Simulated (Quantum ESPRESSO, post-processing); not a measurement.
# 1T-PtSSe, 1 layer, stepped through biaxial strain, part 7 of 7

Aim: how the results for 1T-PtSSe, 1 layer change with biaxial strain.

Quantum ESPRESSO 7.5; plane-wave DFT, PBE, GBRV ultrasoft pseudopotentials.

So far. Step 7 (Relaxing the ions, -3 %): The relaxation lowers the energy by 18 meV an atom. Step 9 (Relaxation with pw.x, 3 %): The relaxation lowers the energy by 13 meV an atom.

## Step 11: Relaxation with pw.x, 4 %

File m8.relax.in:

```
&control
  prefix = 'm8.relax'
  outdir = './out'
  pseudo_dir = './pseudo'
  nstep = 40
  forc_conv_thr = 0.0003
  calculation = 'relax'
  tstress = .true.
/
&system
  ibrav = 0
  nat = 3
  ntyp = 3
  ecutwfc = 50
  ecutrho = 250
  occupations = 'smearing'
  smearing = 'fd'
  degauss = 0.002
/
&electrons
  conv_thr = 1e-09
  mixing_beta = 0.4
  electron_maxstep = 120
  mixing_mode = 'plain'
/
&ions
/
ATOMIC_SPECIES
  Se  78.9710  se_pbe_v1.uspp.F.UPF
  Pt  195.0840  pt_pbe_v1.4.uspp.F.UPF
  S   32.0600  s_pbe_v1.4.uspp.F.UPF
CELL_PARAMETERS angstrom
  3.80432311168000 0.00000000000000 0.00000000000000
  -1.90216155584000 3.29464045872000 0.00000000000000
  0.00000000000000 0.00000000000000 17.12240764700000
ATOMIC_POSITIONS crystal
  Se  0.666666666700 0.333333333300 0.427764285100
  Pt  0.000000000000 0.000000000000 0.505791192200
  S   0.333333333300 0.666666666700 0.576184778600
K_POINTS automatic
  12 12 1 0 0 0
```

Run with:

```bash
$ OMP_NUM_THREADS=1 mpirun -n 8 pw.x -nk 8 -in m8.relax.in > m8.relax.out
```

What it wrote:

```text
[banner, memory and clock lines left out]
Program PWSCF v.7.5 starts
[...]
Message from routine setup:
[...]
number of electrons       =        28.00
     number of Kohn-Sham states=           18
     kinetic-energy cutoff     =      50.0000  Ry
     charge density cutoff     =     250.0000  Ry
[...]
number of k points=    19  Fermi-Dirac smearing, width (Ry)=  0.0020
[...]
Dense  grid:    96631 G-vectors     FFT dimensions: (  40,  40, 180)
[...]
negative rho (up, down):  1.909E-01 0.000E+00
     Starting wfcs are   20 randomized atomic wfcs
[...]
negative rho (up, down):  1.793E-01 0.000E+00
[...]
estimated scf accuracy    <       2.29156082 Ry
[...]
negative rho (up, down):  1.816E-01 0.000E+00
[...]
estimated scf accuracy    <       1.78683504 Ry
[...]
negative rho (up, down):  1.795E-01 0.000E+00
[...]
estimated scf accuracy    <       0.02840556 Ry
[...]
negative rho (up, down):  1.791E-01 0.000E+00
[...]
estimated scf accuracy    <       0.02512658 Ry
[...]
negative rho (up, down):  1.788E-01 0.000E+00
[...]
estimated scf accuracy    <       0.01377142 Ry
[...]
negative rho (up, down):  1.788E-01 0.000E+00
[...]
estimated scf accuracy    <       0.00429352 Ry
[...]
negative rho (up, down):  1.787E-01 0.000E+00
[...]
estimated scf accuracy    <       0.00008848 Ry
[...]
negative rho (up, down):  1.788E-01 0.000E+00
[...]
estimated scf accuracy    <       0.00001057 Ry
[...]
negative rho (up, down):  1.788E-01 0.000E+00
[...]
estimated scf accuracy    <       0.00000083 Ry
[...]
negative rho (up, down):  1.788E-01 0.000E+00
[...]
estimated scf accuracy    <       0.00000015 Ry
[...]
negative rho (up, down):  1.788E-01 0.000E+00
[...]
estimated scf accuracy    <          2.7E-09 Ry
[...]
negative rho (up, down):  1.788E-01 0.000E+00
[...]
estimated scf accuracy    <          2.9E-09 Ry
[...]
negative rho (up, down):  1.788E-01 0.000E+00
[...]
the Fermi energy is    -1.0888 ev
!    total energy              =    -278.46414161 Ry
     estimated scf accuracy    <          5.3E-11 Ry
     smearing contrib. (-TS)   =      -0.00000000 Ry
     internal energy E=F+TS    =    -278.46414161 Ry
[...]
one-electron contribution =    -829.43322856 Ry
     hartree contribution      =     418.08396922 Ry
     xc contribution           =     -94.77671996 Ry
     ewald contribution        =     227.66183769 Ry
     convergence has been achieved in  13 iterations
     negative rho (up, down):  1.788E-01 0.000E+00
[...]
Total force =     0.043980     Total SCF correction =     0.000023
[...]
negative rho (up, down):  1.788E-01 0.000E+00
[...]
negative rho (up, down):  1.789E-01 0.000E+00
[...]
negative rho (up, down):  1.789E-01 0.000E+00
[...]
estimated scf accuracy    <       0.00004199 Ry
[...]
negative rho (up, down):  1.789E-01 0.000E+00
[...]
estimated scf accuracy    <       0.00004661 Ry
[...]
negative rho (up, down):  1.789E-01 0.000E+00
[...]
estimated scf accuracy    <       0.00002163 Ry
[...]
negative rho (up, down):  1.789E-01 0.000E+00
[...]
estimated scf accuracy    <       0.00000704 Ry
[...]
negative rho (up, down):  1.789E-01 0.000E+00
[...]
estimated scf accuracy    <       0.00000021 Ry
[...]
negative rho (up, down):  1.789E-01 0.000E+00
[...]
estimated scf accuracy    <       0.00000004 Ry
[...]
negative rho (up, down):  1.789E-01 0.000E+00
[...]
estimated scf accuracy    <          3.1E-09 Ry
[...]
negative rho (up, down):  1.789E-01 0.000E+00
[...]
the Fermi energy is    -1.0702 ev
!    total energy              =    -278.46588165 Ry
     estimated scf accuracy    <          2.2E-10 Ry
     smearing contrib. (-TS)   =      -0.00000000 Ry
     internal energy E=F+TS    =    -278.46588165 Ry
[...]
one-electron contribution =    -832.35195254 Ry
     hartree contribution      =     419.52425983 Ry
     xc contribution           =     -94.79466323 Ry
     ewald contribution        =     229.15647428 Ry
     convergence has been achieved in   8 iterations
     negative rho (up, down):  1.789E-01 0.000E+00
[...]
Total force =     0.035149     Total SCF correction =     0.000051
[...]
negative rho (up, down):  1.789E-01 0.000E+00
[...]
negative rho (up, down):  1.789E-01 0.000E+00
[...]
negative rho (up, down):  1.788E-01 0.000E+00
[...]
estimated scf accuracy    <       0.00004664 Ry
[...]
negative rho (up, down):  1.788E-01 0.000E+00
[...]
estimated scf accuracy    <       0.00003146 Ry
[...]
negative rho (up, down):  1.788E-01 0.000E+00
[...]
estimated scf accuracy    <       0.00001965 Ry
[...]
negative rho (up, down):  1.788E-01 0.000E+00
[...]
estimated scf accuracy    <       0.00001207 Ry
[...]
negative rho (up, down):  1.788E-01 0.000E+00
[...]
estimated scf accuracy    <       0.00000023 Ry
[...]
negative rho (up, down):  1.788E-01 0.000E+00
[...]
estimated scf accuracy    <       0.00000006 Ry
[...]
negative rho (up, down):  1.788E-01 0.000E+00
[...]
estimated scf accuracy    <          2.9E-09 Ry
[...]
negative rho (up, down):  1.788E-01 0.000E+00
[...]
estimated scf accuracy    <          2.6E-10 Ry
[...]
negative rho (up, down):  1.788E-01 0.000E+00
[...]
the Fermi energy is    -1.0484 ev
!    total energy              =    -278.46737123 Ry
     estimated scf accuracy    <          4.1E-11 Ry
     smearing contrib. (-TS)   =      -0.00000000 Ry
     internal energy E=F+TS    =    -278.46737123 Ry
[...]
one-electron contribution =    -835.63966672 Ry
     hartree contribution      =     421.14633800 Ry
     xc contribution           =     -94.81513496 Ry
     ewald contribution        =     230.84109245 Ry
     convergence has been achieved in   9 iterations
     negative rho (up, down):  1.788E-01 0.000E+00
[...]
Total force =     0.025133     Total SCF correction =     0.000031
[...]
negative rho (up, down):  1.788E-01 0.000E+00
[...]
negative rho (up, down):  1.787E-01 0.000E+00
[...]
negative rho (up, down):  1.787E-01 0.000E+00
[...]
estimated scf accuracy    <       0.00010309 Ry
[...]
negative rho (up, down):  1.787E-01 0.000E+00
[...]
estimated scf accuracy    <       0.00005056 Ry
[...]
negative rho (up, down):  1.787E-01 0.000E+00
[...]
estimated scf accuracy    <       0.00002225 Ry
[...]
negative rho (up, down):  1.787E-01 0.000E+00
[...]
estimated scf accuracy    <       0.00002769 Ry
[...]
negative rho (up, down):  1.787E-01 0.000E+00
[...]
estimated scf accuracy    <       0.00000058 Ry
[...]
negative rho (up, down):  1.787E-01 0.000E+00
[...]
estimated scf accuracy    <       0.00000007 Ry
[...]
negative rho (up, down):  1.787E-01 0.000E+00
[...]
estimated scf accuracy    <          4.7E-09 Ry
[...]
negative rho (up, down):  1.787E-01 0.000E+00
[...]
estimated scf accuracy    <          4.3E-10 Ry
[...]
negative rho (up, down):  1.787E-01 0.000E+00
[...]
the Fermi energy is    -1.0155 ev
!    total energy              =    -278.46868248 Ry
     estimated scf accuracy    <          4.8E-11 Ry
     smearing contrib. (-TS)   =      -0.00000000 Ry
     internal energy E=F+TS    =    -278.46868248 Ry
[...]
one-electron contribution =    -840.66978152 Ry
     hartree contribution      =     423.62785377 Ry
     xc contribution           =     -94.84706776 Ry
     ewald contribution        =     233.42031303 Ry
     convergence has been achieved in   9 iterations
     negative rho (up, down):  1.787E-01 0.000E+00
[...]
Total force =     0.009736     Total SCF correction =     0.000049
[...]
negative rho (up, down):  1.787E-01 0.000E+00
[...]
negative rho (up, down):  1.787E-01 0.000E+00
[...]
negative rho (up, down):  1.786E-01 0.000E+00
[...]
estimated scf accuracy    <       0.00003838 Ry
[...]
negative rho (up, down):  1.786E-01 0.000E+00
[...]
estimated scf accuracy    <       0.00002140 Ry
[...]
negative rho (up, down):  1.786E-01 0.000E+00
[...]
estimated scf accuracy    <       0.00001258 Ry
[...]
negative rho (up, down):  1.786E-01 0.000E+00
[...]
estimated scf accuracy    <       0.00000792 Ry
[...]
negative rho (up, down):  1.786E-01 0.000E+00
[...]
estimated scf accuracy    <       0.00000020 Ry
[...]
negative rho (up, down):  1.786E-01 0.000E+00
[...]
estimated scf accuracy    <       0.00000003 Ry
[...]
negative rho (up, down):  1.786E-01 0.000E+00
[...]
estimated scf accuracy    <          2.8E-09 Ry
[...]
negative rho (up, down):  1.786E-01 0.000E+00
[...]
estimated scf accuracy    <          3.0E-10 Ry
[...]
negative rho (up, down):  1.786E-01 0.000E+00
[...]
the Fermi energy is    -0.9955 ev
!    total energy              =    -278.46890025 Ry
     estimated scf accuracy    <          3.8E-11 Ry
     smearing contrib. (-TS)   =      -0.00000000 Ry
     internal energy E=F+TS    =    -278.46890025 Ry
[...]
one-electron contribution =    -843.69419360 Ry
     hartree contribution      =     425.11998962 Ry
     xc contribution           =     -94.86653962 Ry
     ewald contribution        =     234.97184334 Ry
     convergence has been achieved in   9 iterations
     negative rho (up, down):  1.786E-01 0.000E+00
[...]
Total force =     0.002205     Total SCF correction =     0.000030
[...]
negative rho (up, down):  1.786E-01 0.000E+00
[...]
negative rho (up, down):  1.787E-01 0.000E+00
[...]
negative rho (up, down):  1.787E-01 0.000E+00
[...]
estimated scf accuracy    <       0.00000152 Ry
[...]
negative rho (up, down):  1.787E-01 0.000E+00
[...]
estimated scf accuracy    <       0.00000558 Ry
[...]
negative rho (up, down):  1.787E-01 0.000E+00
[...]
estimated scf accuracy    <       0.00000011 Ry
[...]
negative rho (up, down):  1.787E-01 0.000E+00
[...]
estimated scf accuracy    <       0.00000001 Ry
[...]
negative rho (up, down):  1.787E-01 0.000E+00
[...]
estimated scf accuracy    <          9.1E-10 Ry
[...]
negative rho (up, down):  1.787E-01 0.000E+00
[...]
estimated scf accuracy    <          1.3E-10 Ry
[...]
negative rho (up, down):  1.787E-01 0.000E+00
[...]
estimated scf accuracy    <          3.5E-11 Ry
[...]
negative rho (up, down):  1.787E-01 0.000E+00
[...]
the Fermi energy is    -0.9945 ev
!    total energy              =    -278.46890389 Ry
     estimated scf accuracy    <          6.5E-12 Ry
     smearing contrib. (-TS)   =      -0.00000000 Ry
     internal energy E=F+TS    =    -278.46890389 Ry
[...]
one-electron contribution =    -843.66629234 Ry
     hartree contribution      =     425.10634079 Ry
     xc contribution           =     -94.86626622 Ry
     ewald contribution        =     234.95731388 Ry
     convergence has been achieved in   8 iterations
     negative rho (up, down):  1.787E-01 0.000E+00
[...]
Total force =     0.001128     Total SCF correction =     0.000014
[...]
negative rho (up, down):  1.787E-01 0.000E+00
[...]
negative rho (up, down):  1.787E-01 0.000E+00
[...]
negative rho (up, down):  1.787E-01 0.000E+00
[...]
estimated scf accuracy    <       0.00000175 Ry
[...]
negative rho (up, down):  1.787E-01 0.000E+00
[...]
estimated scf accuracy    <       0.00000654 Ry
[...]
negative rho (up, down):  1.787E-01 0.000E+00
[...]
estimated scf accuracy    <       0.00000012 Ry
[...]
negative rho (up, down):  1.787E-01 0.000E+00
[...]
estimated scf accuracy    <       0.00000001 Ry
[...]
negative rho (up, down):  1.787E-01 0.000E+00
[...]
estimated scf accuracy    <          3.1E-09 Ry
[...]
negative rho (up, down):  1.787E-01 0.000E+00
[...]
estimated scf accuracy    <          3.8E-10 Ry
[...]
negative rho (up, down):  1.787E-01 0.000E+00
[...]
estimated scf accuracy    <          3.1E-11 Ry
[...]
negative rho (up, down):  1.787E-01 0.000E+00
[...]
the Fermi energy is    -0.9933 ev
!    total energy              =    -278.46890518 Ry
     estimated scf accuracy    <          7.8E-12 Ry
     smearing contrib. (-TS)   =      -0.00000000 Ry
     internal energy E=F+TS    =    -278.46890518 Ry
[...]
one-electron contribution =    -843.66791672 Ry
     hartree contribution      =     425.10730662 Ry
     xc contribution           =     -94.86618417 Ry
     ewald contribution        =     234.95788909 Ry
     convergence has been achieved in   8 iterations
     negative rho (up, down):  1.787E-01 0.000E+00
[...]
Total force =     0.000003     Total SCF correction =     0.000017
[...]
negative rho (up, down):  1.787E-01 0.000E+00
[...]
```

Run time: 95 s. Hardware: 8 MPI ranks of Arm Neoverse V1, shared host; peak memory 1.1 GiB; 13 min of CPU time.

The steps of the relaxation:

```csv
step,energy less that of the first step (eV),largest force (eV/Å)
1,0.0000,0.8645
2,-0.0237,0.6761
3,-0.0439,0.4681
4,-0.0618,0.1941
5,-0.0647,0.0462
6,-0.0648,0.0237
7,-0.0648,0.0001
```

The atoms that moved most (Å):

```csv
atom,dx,dy,dz,length
Se1,0.000,0.000,0.083,0.083
S3,0.000,0.000,-0.077,0.077
Pt2,0.000,0.000,-0.005,0.005
```

The relaxed structure:

```cif
data_structure
_symmetry_space_group_name_H-M 'P 1'
_symmetry_Int_Tables_number 1
_cell_length_a 3.8043
_cell_length_b 3.8043
_cell_length_c 17.1224
_cell_angle_alpha 90.000
_cell_angle_beta 90.000
_cell_angle_gamma 120.000
_cell_volume 214.61
loop_
_atom_site_label
_atom_site_type_symbol
_atom_site_fract_x
_atom_site_fract_y
_atom_site_fract_z
_atom_site_occupancy
Se1 Se 0.66667 0.33333 0.43259 1
Pt2 Pt 0.00000 0.00000 0.50548 1
S3 S 0.33333 0.66667 0.57167 1
```

The relaxation lowers the energy by 22 meV an atom.

Numbers from this step:

- free energy: -3788.7625 eV
- Fermi energy: -0.9933 eV

## Step 12: Ground state, 4 %

File m8.scf.in:

```
&control
  prefix = 'm8.scf'
  outdir = './out'
  pseudo_dir = './pseudo'
  calculation = 'scf'
  tprnfor = .true.
  tefield = .true.
  dipfield = .true.
/
&system
  ibrav = 0
  nat = 3
  ntyp = 3
  ecutwfc = 40
  ecutrho = 200
  occupations = 'smearing'
  smearing = 'fd'
  degauss = 0.002
  edir = 3
  emaxpos = 0.97
  eopreg = 0.04
  eamp = 0.0
  nbnd = 18
/
&electrons
  conv_thr = 1e-09
  mixing_beta = 0.4
  electron_maxstep = 120
  mixing_mode = 'plain'
/
ATOMIC_SPECIES
  Se  78.9710  se_pbe_v1.uspp.F.UPF
  Pt  195.0840  pt_pbe_v1.4.uspp.F.UPF
  S   32.0600  s_pbe_v1.4.uspp.F.UPF
CELL_PARAMETERS angstrom
  3.80432311168000 0.00000000000000 0.00000000000000
  -1.90216155584000 3.29464045872000 0.00000000000000
  0.00000000000000 0.00000000000000 17.12240764700000
ATOMIC_POSITIONS crystal
  Se  0.666666666700 0.333333333300 0.432589275100
  Pt  0.000000000000 0.000000000000 0.505477408600
  S   0.333333333300 0.666666666700 0.571673572200
K_POINTS automatic
  12 12 1 0 0 0
```

Run with:

```bash
$ OMP_NUM_THREADS=1 mpirun -n 8 pw.x -nk 8 -in m8.scf.in > m8.scf.out
```

What it wrote:

```text
[banner, memory and clock lines left out]
Program PWSCF v.7.5 starts
[...]
number of electrons       =        28.00
     number of Kohn-Sham states=           18
     kinetic-energy cutoff     =      40.0000  Ry
     charge density cutoff     =     200.0000  Ry
[...]
number of k points=    74  Fermi-Dirac smearing, width (Ry)=  0.0020
[...]
Dense  grid:    69313 G-vectors     FFT dimensions: (  36,  36, 150)
[...]
negative rho (up, down):  1.856E-01 0.000E+00
[...]
Starting wfcs are   20 randomized atomic wfcs
[...]
negative rho (up, down):  1.740E-01 0.000E+00
[...]
estimated scf accuracy    <       2.25922539 Ry
[...]
negative rho (up, down):  1.762E-01 0.000E+00
[...]
estimated scf accuracy    <       1.55392724 Ry
[...]
negative rho (up, down):  1.746E-01 0.000E+00
[...]
estimated scf accuracy    <       0.02936504 Ry
[...]
negative rho (up, down):  1.742E-01 0.000E+00
[...]
estimated scf accuracy    <       0.08843738 Ry
[...]
negative rho (up, down):  1.738E-01 0.000E+00
[...]
estimated scf accuracy    <       0.00892101 Ry
[...]
negative rho (up, down):  1.738E-01 0.000E+00
[...]
estimated scf accuracy    <       0.00353365 Ry
[...]
negative rho (up, down):  1.738E-01 0.000E+00
[...]
estimated scf accuracy    <       0.00022740 Ry
[...]
negative rho (up, down):  1.739E-01 0.000E+00
[...]
estimated scf accuracy    <       0.00000299 Ry
[...]
negative rho (up, down):  1.739E-01 0.000E+00
[...]
estimated scf accuracy    <       0.00000095 Ry
[...]
negative rho (up, down):  1.739E-01 0.000E+00
[...]
estimated scf accuracy    <       0.00000018 Ry
[...]
negative rho (up, down):  1.739E-01 0.000E+00
[...]
Total length         31.0624 bohr
[...]
estimated scf accuracy    <       0.00000008 Ry
[...]
negative rho (up, down):  1.739E-01 0.000E+00
[...]
Computed dipole along edir(3) :
        Dipole               -0.0941 Ry au,         -0.2391 Debye
        Dipole field         -0.0008 Ry au,
        Potential amp.        0.0507 Ry
        Total length         31.0624 bohr
[...]
the Fermi energy is    -0.9608 ev
!    total energy              =    -278.46728859 Ry
     estimated scf accuracy    <          5.4E-10 Ry
     smearing contrib. (-TS)   =      -0.00000000 Ry
     internal energy E=F+TS    =    -278.46728859 Ry
[...]
one-electron contribution =    -843.65155691 Ry
     hartree contribution      =     425.09417016 Ry
     xc contribution           =     -94.86786763 Ry
     ewald contribution        =     234.95788903 Ry
     electric field correction =       0.00007676 Ry
     convergence has been achieved in  12 iterations
     negative rho (up, down):  1.739E-01 0.000E+00
[...]
Total force =     0.000024     Total SCF correction =     0.000045
[...]
```

Run time: 30 s. Hardware: 8 MPI ranks; peak memory 0.94 GiB; 4 min of CPU time.

Read from the output:

| Quantity | Value |
| --- | --- |
| free energy | -3788.7405 eV |
| Fermi energy | -0.9608 eV |
| dipole along the normal | -0.04978 e·Å |
| valence top, on the run's zero | -1.594 eV |
| conduction bottom, on the run's zero | -0.3469 eV |
| gap by band count | 1.247 eV |

## Step 13: The series side by side

The series in one table, energies over the lowest:

```csv
biaxial strain,energy (eV),gap along the path (eV),upper vacuum level over the valence top of the mesh (eV),lower vacuum level over that top (eV)
-4 %,0.1187,1.367,6.137,5.417
-3 %,0.0666,1.482,6.239,5.511
-2 %,0.0296,1.56,6.308,5.575
-1 %,0.0075,1.541,6.339,5.604
0 %,0.0000,1.499,6.363,5.627
1 %,0.0066,1.441,6.357,5.622
2 %,0.0270,1.372,6.338,5.606
3 %,0.0603,1.298,6.313,5.588
4 %,0.1062,1.22,6.288,5.57
```

## Step 14: Worked from the printed numbers

A parabola through the energies within ±2 % has E = 70.68 eV × ε² -0.062 eV × ε; for the curvature, over A = 11.588 Å² this is 70.68 × 1/11.588 × 16.02 = 98 N/m.

## Step 15: Outcome

| Quantity | Value |
| --- | --- |
| C11 + C12 | 98 N/m |
| gap along the path, at -4 % and at 4 % | 1.37, 1.22 eV |
| upper vacuum level over the valence top of the mesh, at -4 % and at 4 % | 6.14, 6.29 eV |
| lower vacuum level over that top, at -4 % and at 4 % | 5.42, 5.57 eV |

**Reading.** The series holds 9 members; C11 + C12: 98 N/m (PBE, GBRV ultrasoft). The energy is lowest near zero strain. From -4 % to 4 % the gap along the path goes from 1.37 to 1.22 eV by way of 1.56 at -2 %. From -4 % to 4 % the upper vacuum level over the valence top of the mesh goes from 6.14 to 6.29 eV by way of 6.36 at 0 %. From -4 % to 4 % the lower vacuum level over that top goes from 5.42 to 5.57 eV by way of 5.63 at 0 %. Semilocal gaps are too small; the 1×1 cell can't ripple over many cells under compression as a free sheet would. No spin-orbit coupling.

[Logs are printed without paths, hosts, clocks, repeated set-up lines and the standing remarks that a program may print on its own settings, such as how far it seeks lower states.]

[Hosts, paths, dates, database ids (printed as entryN), source tags and the programs' standing remarks are cut or masked in the printed files.]

[Maps of the electrostatic potential energy from the unnamed code leave out the sawtooth potential of an applied field or a dipole correction, so their vacuum need not be flat; planar profiles and work functions include it.]
